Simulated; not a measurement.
Computed results, one entry a study.

Electron–phonon scattering in Au-Nb-Au stack of (100) layers. The cell holds 3 atoms: 2 Au and 1 Nb. Its edges and angles: a = 2.802 Å, b = 2.802 Å, c = 32.115 Å, α = 90.0°, β = 90.0°, γ = 90.0°. Vacuum lies along c. The calculation used DFT LDA, scalar-relativistic, plane waves, PAW; PAW set soft_1, with cutoff 420 eV, 12×12×1 k-mesh, Methfessel-Paxton occupations, smearing width 0.2 eV, 20×20×1 scattering mesh, 4×4×1 q-mesh, PAW set soft 1 in one of its runs. The run is LDA, q 4×4×1, k 12×12×1, scattering 20×20×1, the coupling constant λ is 1.29 and the log mean phonon energy ħω_log is 9.76 meV. The states at the Fermi level are 1.63 states/eV/spin/cell and the sheet resistance at 300 K is 379 Ω per square. The change between its two finest scattering meshes is λ 16 %, resistivity at 300 K 20 %. The time of that run is 8.8 min. It took 7 runs, 12 min in all on 8 threads of Arm Neoverse V1, shared host (the runs of this entry). On the last rung that gave a resistivity at the base settings (q 4×4×1, k 12×12×1, scattering 20×20×1), Au-Nb-Au stack of (100) layers has λ = 1.3 and a phonon-limited sheet resistance of 379 Ω per square at 300 K. Twice the integral of α²F/ω over this curve gives λ = 1.3, half of it from below 10.1 meV. Values taken over the cell's volume include its vacuum. The program's warnings: eigensolver not converged and symmetry narrowed by fft grid. The resistivity is not converged: the component that moves most changes by 20 % between the two finest meshes at 300 K. No spin–orbit coupling, which matters for Au. The structure is a hand-built model. In the run quoted no mode is imaginary at the wavevectors of the 4×4×1 mesh; another run of the session found or stopped at an imaginary mode. A coarser run stopped at an imaginary mode, so the soft modes hang on the meshes. Only scattering by harmonic phonons counts; impurities, grain boundaries and thermal expansion are left out. The structure was built by hand as an ordered model, and its stability against other phases was not tested.

[Hosts, paths, dates, database ids (printed as entryN), source tags and the programs' standing remarks are cut or masked in the printed files.]
